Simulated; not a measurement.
# C on Au(111): change of the work function, part 2 of 4

Aim: the work function of Au(111) at several coverages of C (fcc site), and the dipole that each adsorbate carries.

Plane-wave DFT, PBE, built-in PAW.

So far, work function, upper face (eV): step 2 (the clean slab) 5.16.

**3. Adsorbate added, k-mesh 4×4×1, coverage 0.111 ML**

System of this step: Au36C (C/Au(111)). The cell holds 37 atoms: 36 Au and 1 C. Cell: a = 8.655 Å, b = 8.655 Å, c = 26.704 Å, α = 90.0°, β = 90.0°, γ = 60.0°. Vacuum lies along c.

The clean slab as it ended is repeated in the plane and the adsorbate is set on one face; the cell's size fixes the coverage, and the k-mesh shrinks with it to keep the sampling density about even. Adsorbate and upper layers relax, since the dipole depends on the height.

The input, input.yaml:

```yaml
crystal:
  lattice:
    - [8.6549870016, 0.0, 0.0]
    - [4.3274935008, 7.4954386128, 0.0]
    - [0.0, 0.0, 26.7040770624]
  atoms:
    - { symbol: Au, position: [0.0, 0.0, 0.337027188] }
    - { symbol: Au, position: [0.1111111111, 0.1111111111, 0.4252380291] }
    - { symbol: Au, position: [0.2222222222, 0.2222222222, 0.516497712] }
    - { symbol: Au, position: [0.0, 0.0, 0.6100974556] }
    - { symbol: Au, position: [0.0, 0.3333333333, 0.337027188] }
    - { symbol: Au, position: [0.1111111111, 0.4444444444, 0.4252380291] }
    - { symbol: Au, position: [0.2222222222, 0.5555555556, 0.516497712] }
    - { symbol: Au, position: [0.0, 0.3333333333, 0.6100974556] }
    - { symbol: Au, position: [0.0, 0.6666666667, 0.337027188] }
    - { symbol: Au, position: [0.1111111111, 0.7777777778, 0.4252380291] }
    - { symbol: Au, position: [0.2222222222, 0.8888888889, 0.516497712] }
    - { symbol: Au, position: [0.0, 0.6666666667, 0.6100974556] }
    - { symbol: Au, position: [0.3333333333, 0.0, 0.337027188] }
    - { symbol: Au, position: [0.4444444444, 0.1111111111, 0.4252380291] }
    - { symbol: Au, position: [0.5555555556, 0.2222222222, 0.516497712] }
    - { symbol: Au, position: [0.3333333333, 0.0, 0.6100974556] }
    - { symbol: Au, position: [0.3333333333, 0.3333333333, 0.337027188] }
    - { symbol: Au, position: [0.4444444444, 0.4444444444, 0.4252380291] }
    - { symbol: Au, position: [0.5555555556, 0.5555555556, 0.516497712] }
    - { symbol: Au, position: [0.3333333333, 0.3333333333, 0.6100974556] }
    - { symbol: Au, position: [0.3333333333, 0.6666666667, 0.337027188] }
    - { symbol: Au, position: [0.4444444444, 0.7777777778, 0.4252380291] }
    - { symbol: Au, position: [0.5555555556, 0.8888888889, 0.516497712] }
    - { symbol: Au, position: [0.3333333333, 0.6666666667, 0.6100974556] }
    - { symbol: Au, position: [0.6666666667, 0.0, 0.337027188] }
    - { symbol: Au, position: [0.7777777778, 0.1111111111, 0.4252380291] }
    - { symbol: Au, position: [0.8888888889, 0.2222222222, 0.516497712] }
    - { symbol: Au, position: [0.6666666667, 0.0, 0.6100974556] }
    - { symbol: Au, position: [0.6666666667, 0.3333333333, 0.337027188] }
    - { symbol: Au, position: [0.7777777778, 0.4444444444, 0.4252380291] }
    - { symbol: Au, position: [0.8888888889, 0.5555555556, 0.516497712] }
    - { symbol: Au, position: [0.6666666667, 0.3333333333, 0.6100974556] }
    - { symbol: Au, position: [0.6666666667, 0.6666666667, 0.337027188] }
    - { symbol: Au, position: [0.7777777778, 0.7777777778, 0.4252380291] }
    - { symbol: Au, position: [0.8888888889, 0.8888888889, 0.516497712] }
    - { symbol: Au, position: [0.6666666667, 0.6666666667, 0.6100974556] }
    - { symbol: C, position: [0.1111111111, 0.1111111111, 0.662972812] }
kpoints:
  mp_grid: { grid: [4, 4, 1] }
hamiltonian:
  xc: pbe
scf:
  occupations: { method: fermi_dirac, width: 0.1 }
  convergence: { dr2_threshold: 1.0e-08 }
efield:
  axis: 3
  dipole_correction: true
  ramp_position: 0.97
  ramp_width: 0.06
relax:
  f_tol: 0.02
  max_steps: 60
  constraints:
    - { sites: [0, 1, 4, 5, 8, 9, 12, 13, 16, 17, 20, 21, 24, 25, 28, 29, 32, 33] }
output:
  write_potential: true
  write_density: true
  volumetric_format: npy
```

On the command line:

```console
> dft run input.yaml --threads 4 --pin off --max-ram 16384MiB --backend cpu --events-out ev --progress --plain --runs-dir out
```

Numbers of over 12 decimals in the logs are rounded to 6 here.

Output:

```text
[...]
Crystal: 37 atoms, lattice volume = 1732.372 Å³
Basis set: ecut = 420 eV, 33887 PW (Γ), exchange–correlation on 120×120×360 points (8 copies of the dense FFT grid, shifted against one another)
Bands: 413, of which v1, the nominal top of the filled ones, is band 344 counted from 1 (343 counted from 0)
Symmetry: 6 space group operations
[...]
k-points: 4 of 16 (time reversal used)
[...]
SCF iter   1: F=—  HF=-473617.100411 eV  |F-HF|=—  |Δ(HF+E_count)|=         —  Δρ=3.55e-3  dr2=2.66e0  ethr=1.77e-3  p=-0.140 e·Å  D=-1.46e-2 V/Å  ΔV_dip=0.39 eV  dr2_dipole=2.92e-2  V_vac-E_F(+/−)=5.06/4.67 eV  ⟨swp⟩=7.0  Hψ=6570  notcnv=0  defer=150
[...]
SCF iter  10: F=-473617.008486 eV  HF=-473617.008486 eV  |F-HF|=2.74e-8  |Δ(HF+E_count)|=   1.43e-7  Δρ=2.57e-7  dr2=1.51e-9  ethr=1.45e-12  p=-0.115 e·Å  D=-1.20e-2 V/Å  ΔV_dip=0.32 eV  dr2_dipole=2.80e-11  V_vac-E_F(+/−)=5.46/5.14 eV  ⟨swp⟩=9.2  Hψ=10288  notcnv=0
SCF 1 converged in 10 iterations: F = -473617.008486 eV  dr2 = 1.51e-9
[...]
relax step   1: F+E_penalty+E_count = -473617.00848647 eV  Δ(F+E_penalty+E_count) = +0.000e0 eV  max|allowed force component| = 2.140e0 eV/Å  Δτ_max = 0.0000 Å  (10 SCF iters, accepted)
[...]
SCF iter   9: F=-473617.365691 eV  HF=-473617.365691 eV  |F-HF|=1.67e-7  |Δ(HF+E_count)|=   3.80e-7  Δρ=6.55e-7  dr2=7.47e-9  ethr=1.45e-12  p=-0.094 e·Å  D=-9.81e-3 V/Å  ΔV_dip=0.26 eV  dr2_dipole=1.33e-10  V_vac-E_F(+/−)=5.41/5.15 eV  ⟨swp⟩=10.2  Hψ=11186  notcnv=0
SCF 2 converged in 9 iterations: F = -473617.365691 eV  dr2 = 7.47e-9
relax step   2: F+E_penalty+E_count = -473617.36569145 eV  Δ(F+E_penalty+E_count) = -3.572e-1 eV  max|allowed force component| = 1.564e0 eV/Å  Δτ_max = 0.1813 Å  (9 SCF iters, accepted)
SCF iter   1: F=—  HF=-473617.580415 eV  |F-HF|=—  |Δ(HF+E_count)|=         —  Δρ=5.13e-3  dr2=5.11e-1  ethr=4.76e-4  p=-0.094 e·Å  D=-9.81e-3 V/Å  ΔV_dip=0.26 eV  dr2_dipole=4.34e-2  V_vac-E_F(+/−)=5.40/5.14 eV  ⟨swp⟩=6.2  Hψ=5419  notcnv=0  defer=129
[...]
SCF iter   9: F=-473617.472363 eV  HF=-473617.472362 eV  |F-HF|=1.16e-7  |Δ(HF+E_count)|=   1.72e-7  Δρ=6.82e-7  dr2=6.19e-9  ethr=1.45e-12  p=-0.051 e·Å  D=-5.28e-3 V/Å  ΔV_dip=0.14 eV  dr2_dipole=1.57e-10  V_vac-E_F(+/−)=5.30/5.16 eV  ⟨swp⟩=8.2  Hψ=11600  notcnv=0
SCF 3 converged in 9 iterations: F = -473617.472363 eV  dr2 = 6.19e-9
relax step   3: F+E_penalty+E_count = -473617.47236252 eV  Δ(F+E_penalty+E_count) = -1.067e-1 eV  max|allowed force component| = 1.185e0 eV/Å  Δτ_max = 0.1948 Å  (9 SCF iters, accepted)
[...]
relax step   4: F+E_penalty+E_count = -473617.57743091 eV  Δ(F+E_penalty+E_count) = -1.051e-1 eV  max|allowed force component| = 5.396e-2 eV/Å  Δτ_max = 0.0549 Å  (8 SCF iters, accepted)
[...]
relax step   5: F+E_penalty+E_count = -473617.57983381 eV  Δ(F+E_penalty+E_count) = -2.403e-3 eV  max|allowed force component| = 7.572e-2 eV/Å  Δτ_max = 0.0332 Å  (8 SCF iters, accepted)
SCF iter   1: F=—  HF=-473617.580118 eV  |F-HF|=—  |Δ(HF+E_count)|=         —  Δρ=3.84e-4  dr2=1.75e-3  ethr=4.44e-6  p=-0.055 e·Å  D=-5.70e-3 V/Å  ΔV_dip=0.15 eV  dr2_dipole=8.52e-6  V_vac-E_F(+/−)=5.31/5.16 eV  ⟨swp⟩=5.0  Hψ=4270  notcnv=0  defer=179
[...]
SCF iter   7: F=-473617.581044 eV  HF=-473617.581044 eV  |F-HF|=2.94e-8  |Δ(HF+E_count)|=   5.61e-8  Δρ=4.03e-7  dr2=4.03e-9  ethr=1.45e-12  p=-0.056 e·Å  D=-5.86e-3 V/Å  ΔV_dip=0.16 eV  dr2_dipole=1.63e-10  V_vac-E_F(+/−)=5.32/5.16 eV  ⟨swp⟩=9.5  Hψ=10730  notcnv=0
SCF 6 converged in 7 iterations: F = -473617.581044 eV  dr2 = 4.03e-9
relax step   6: F+E_penalty+E_count = -473617.58104359 eV  Δ(F+E_penalty+E_count) = -1.210e-3 eV  max|allowed force component| = 7.265e-3 eV/Å  Δτ_max = 0.0205 Å  (7 SCF iters, accepted)
NSCF: frozen V_eff on 4 k-points
[...]
WARN: The output density's exchange-correlation potential varies sharply where the density is thin. Do not read a vacuum level from v_tot or v_xc, or from such a field of the output density. On a cell that repeats whose density bears no net charge and no dipole along the vacuum's axis use v_es (v_loc + v_h of the components); under efield.dipole_correction with no amplitude use v_es + v_field, which holds any externa [...]
SCF converged after 7 iterations
Free energy (F): -473617.581044 eV
[...]
Internal energy: -473617.060664 eV  (E = F + TS)
E sigma→0 (E₀):  -473617.320854 eV
Entropy (-TS):   -0.520379 eV (-14.064 meV/atom)
Fermi energy:    3.962401 eV
Dipole field:    D = -0.005855 V/Å  (p = -0.056052 e·Å, saw-weighted, corrected)
Work function:   Φ+ = 5.3184 eV   Φ− = 5.1620 eV
[...]
--- Forces (eV/Å), atoms counted from 1 ---
  atom   1  Au     0.00816430     0.00471366    -0.50676376
  atom   2  Au    -0.00000000     0.00000000     0.47345855
  atom   3  Au     0.00227472     0.00131331    -0.00578923
  atom   4  Au     0.00138944     0.00080220     0.00694161
  atom   5  Au     0.00000000    -0.00942732    -0.50676376
  atom   6  Au     0.00863702    -0.00843131     0.49435567
  atom   7  Au    -0.00154958     0.00089465    -0.00033401
  atom   8  Au     0.00000000    -0.00160439     0.00694161
  atom   9  Au    -0.01075411     0.00620889    -0.47781645
  atom  10  Au     0.01162024    -0.00326422     0.49435567
  atom  11  Au    -0.00000000    -0.00262662    -0.00578923
  atom  12  Au     0.00288155    -0.00166366     0.00029149
  atom  13  Au    -0.00816430     0.00471366    -0.50676376
  atom  14  Au    -0.00298322     0.01169553     0.49435567
  atom  15  Au     0.00000000    -0.00178930    -0.00033401
  atom  16  Au    -0.00138944     0.00080220     0.00694161
  atom  17  Au     0.00768681     0.00443798    -0.50239866
  atom  18  Au    -0.00000000     0.00000000     0.47163395
  atom  19  Au     0.00154958     0.00089465    -0.00033401
  atom  20  Au     0.00168989     0.00097566    -0.00013511
  atom  21  Au     0.00000000    -0.00887597    -0.50239866
  atom  22  Au    -0.01162024    -0.00326422     0.49435567
  atom  23  Au     0.00183038    -0.00105677    -0.00286342
  atom  24  Au    -0.00000000    -0.00195131    -0.00013511
  atom  25  Au     0.00000000    -0.01241777    -0.47781645
  atom  26  Au     0.00298322     0.01169553     0.49435567
  atom  27  Au    -0.00227472     0.00131331    -0.00578923
  atom  28  Au     0.00000000     0.00332733     0.00029149
  atom  29  Au    -0.00768681     0.00443798    -0.50239866
  atom  30  Au    -0.00863702    -0.00843131     0.49435567
  atom  31  Au    -0.00000000     0.00211354    -0.00286342
  atom  32  Au    -0.00168989     0.00097566    -0.00013511
  atom  33  Au     0.01075411     0.00620889    -0.47781645
  atom  34  Au    -0.00000000     0.00000000     0.54813880
  atom  35  Au    -0.00183038    -0.00105677    -0.00286342
  atom  36  Au    -0.00288155    -0.00166366     0.00029149
  atom  37  C     -0.00000000     0.00000000     0.00726500
  max |Σ_I F_I| component: 2.77e-5 eV/Å
--- Band table (eV) ---
  k-point 0: bands = [... 340 lower, 2.8509, 2.8923, 2.8923, 3.1734, 3.1734, 3.2120, 3.4944, 4.5127, ... 65 higher]
  k-point 1: bands = [... 340 lower, 2.8620, 2.9317, 3.0266, 3.5439, 3.7159, 3.8262, 4.1806, 4.3783, ... 65 higher]
  k-point 2: bands = [... 340 lower, 3.8404, 3.9405, 3.9613, 4.0835, 4.0898, 4.1226, 4.3991, 4.4280, ... 65 higher]
  k-point 3: bands = [... 340 lower, 3.7170, 3.9415, 3.9594, 3.9937, 4.1509, 4.1924, 4.3454, 4.4331, ... 65 higher]
--- Relaxed structure (6 steps of the walk, 6 accepted, 0 SCFs on fresh bases) ---
  F+E_penalty+E_count = -473617.58104359 eV   max|allowed force component| = 7.265e-3 eV/Å
  atoms:
    - { symbol: Au, position: [1.111111328069972e-11, 1.1111113280699722e-11, 0.337027188] }
    - { symbol: Au, position: [0.111111, 0.111111, 0.4252380291] }
    - { symbol: Au, position: [0.221049, 0.221049, 0.517407] }
    - { symbol: Au, position: [-0.00855963, -0.00855963, 0.615885] }
    - { symbol: Au, position: [1.1111084274872951e-11, 0.333333, 0.337027188] }
    - { symbol: Au, position: [0.111111, 0.444444, 0.4252380291] }
    - { symbol: Au, position: [0.220662, 0.556335, 0.515839] }
    - { symbol: Au, position: [-0.00855963, 0.350453, 0.615885] }
    - { symbol: Au, position: [-2.2222224060897133e-11, 0.666667, 0.337027188] }
    - { symbol: Au, position: [0.111111, 0.777778, 0.4252380291] }
    - { symbol: Au, position: [0.221049, 0.891235, 0.517407] }
    - { symbol: Au, position: [-0.00138469, 0.667359, 0.609960] }
    - { symbol: Au, position: [0.333333, 1.1111113280699722e-11, 0.337027188] }
    - { symbol: Au, position: [0.444444, 0.111111, 0.4252380291] }
    - { symbol: Au, position: [0.556335, 0.220662, 0.515839] }
    - { symbol: Au, position: [0.350453, -0.00855963, 0.615885] }
    - { symbol: Au, position: [0.333333, 0.333333, 0.337027188] }
    - { symbol: Au, position: [0.444444, 0.444444, 0.4252380291] }
    - { symbol: Au, position: [0.556335, 0.556335, 0.515839] }
    - { symbol: Au, position: [0.334897, 0.334897, 0.608185] }
    - { symbol: Au, position: [0.333333, 0.666667, 0.337027188] }
    - { symbol: Au, position: [0.444444, 0.777778, 0.4252380291] }
    - { symbol: Au, position: [0.553639, 0.889847, 0.517067] }
    - { symbol: Au, position: [0.334897, 0.663539, 0.608185] }
    - { symbol: Au, position: [0.666667, -2.2222204306928902e-11, 0.337027188] }
    - { symbol: Au, position: [0.777778, 0.111111, 0.4252380291] }
    - { symbol: Au, position: [0.891235, 0.221049, 0.517407] }
    - { symbol: Au, position: [0.667359, -0.00138469, 0.609960] }
    - { symbol: Au, position: [0.666667, 0.333333, 0.337027188] }
    - { symbol: Au, position: [0.777778, 0.444444, 0.4252380291] }
    - { symbol: Au, position: [0.889847, 0.553639, 0.517067] }
    - { symbol: Au, position: [0.663539, 0.334897, 0.608185] }
    - { symbol: Au, position: [0.666667, 0.666667, 0.337027188] }
    - { symbol: Au, position: [0.777778, 0.777778, 0.4252380291] }
    - { symbol: Au, position: [0.889847, 0.889847, 0.517067] }
    - { symbol: Au, position: [0.667359, 0.667359, 0.609960] }
    - { symbol: C, position: [0.111111, 0.111111, 0.648549] }
```

Elapsed: 16 min, on 4 threads of Arm Neoverse V1, shared host; peak memory 12 GiB; 48 min of CPU time.

Step by step:

```csv
step,energy less that of the first step (eV),largest force component (eV/Å)
1,0.0000,2.1404
2,-0.3572,1.5640
3,-0.4639,1.1849
4,-0.5689,0.0540
5,-0.5713,0.0757
6,-0.5726,0.0073
```

Forces are held to the 6 operations that the run works with; a distortion that breaks them can't arise in this run.

The atoms that moved most (Å):

```csv
atom,dx,dy,dz,length
C37,0.000,0.000,-0.385,0.385
Au16,0.111,-0.064,0.155,0.201
Au4,-0.111,-0.064,0.155,0.201
Au8,0.000,0.128,0.155,0.201
Au32,-0.020,0.012,-0.051,0.056
Au20,0.020,0.012,-0.051,0.056
Au24,0.000,-0.023,-0.051,0.056
Au11,0.000,0.018,0.024,0.030
```

The relaxed structure:

```
Au C
1.0
     8.65499    0.00000    0.00000
     4.32749    7.49544    0.00000
     0.00000    0.00000   26.70408
Au C
36 1
Cartesian
  0.0000 0.0000 9.0000
  1.4425 0.8328 11.3556
  2.8698 1.6569 13.8169
  -0.1111 -0.0642 16.4466
  1.4425 2.4985 9.0000
  2.8850 3.3313 11.3556
  4.3174 4.1700 13.7750
  1.4425 2.6268 16.4466
  2.8850 4.9970 9.0000
  4.3275 5.8298 11.3556
  5.7700 6.6802 13.8169
  2.8760 5.0021 16.2884
  2.8850 0.0000 9.0000
  4.3275 0.8328 11.3556
  5.7700 1.6540 13.7750
  2.9961 -0.0642 16.4466
  4.3275 2.4985 9.0000
  5.7700 3.3313 11.3556
  7.2226 4.1700 13.7750
  4.3478 2.5102 16.2410
  5.7700 4.9970 9.0000
  7.2125 5.8298 11.3556
  8.6425 6.6698 13.8078
  5.7700 4.9735 16.2410
  5.7700 0.0000 9.0000
  7.2125 0.8328 11.3556
  8.6702 1.6569 13.8169
  5.7700 -0.0104 16.2884
  7.2125 2.4985 9.0000
  8.6550 3.3313 11.3556
  10.0975 4.1498 13.8078
  7.1922 2.5102 16.2410
  8.6550 4.9970 9.0000
  10.0975 5.8298 11.3556
  11.5524 6.6698 13.8078
  8.6640 5.0021 16.2884
  1.4425 0.8328 17.3189
```

Numbers from this step:

```
energy at zero smearing        : -473617.3209 eV
work function, upper face      : 5.318 eV
work function, lower face      : 5.162 eV
dipole along the normal        : -0.05605 e·Å
step between the vacuum levels : 0.1563 eV
```

Running mean over 2.356 Å of the planar mean; the ramp of the sawtooth is left out. Electron's electrostatic potential energy less the Fermi level against z:

```csv
z (Å),electron's electrostatic potential energy less the Fermi level (eV)
3.5,5.16
4.0,5.16
4.5,5.16
5.0,5.16
5.5,5.15
6.0,5.10
6.5,4.91
7.0,4.09
7.5,1.12
8.0,-3.41
8.5,-7.02
9.0,-8.25
9.5,-8.52
10.0,-8.62
10.5,-8.68
11.0,-8.71
11.5,-8.63
12.0,-8.21
12.5,-7.89
13.0,-8.02
13.5,-8.43
14.0,-8.40
14.5,-7.67
15.0,-7.11
15.5,-7.42
16.0,-8.34
16.5,-8.46
17.0,-6.55
17.5,-2.33
18.0,1.98
18.5,4.33
19.0,5.08
19.5,5.26
20.0,5.31
20.5,5.32
21.0,5.32
21.5,5.32
22.0,5.32
22.5,5.32
23.0,5.32
23.5,5.32
```

The relaxation took 6 steps and lowered the energy by 0.57 eV; the largest force on the free atoms ends at 0.0073 eV/Å.

The covered face has 5.32 eV, +0.16 eV against the clean one; the bare back face has moved by +0.07 eV, a measure of how thin the slab is.

[end of part 2 of 4]

[Logs are printed without paths, hosts, clocks, repeated set-up lines and the standing remarks that a program may print on its own settings, such as how far it seeks lower states.]

[Hosts, paths, dates, database ids (printed as entryN), source tags and the programs' standing remarks are cut or masked in the printed files.]

[Maps of the electrostatic potential energy from the program leave out the sawtooth potential of an applied field or a dipole correction, so their vacuum need not be flat; planar profiles and work functions include it.]
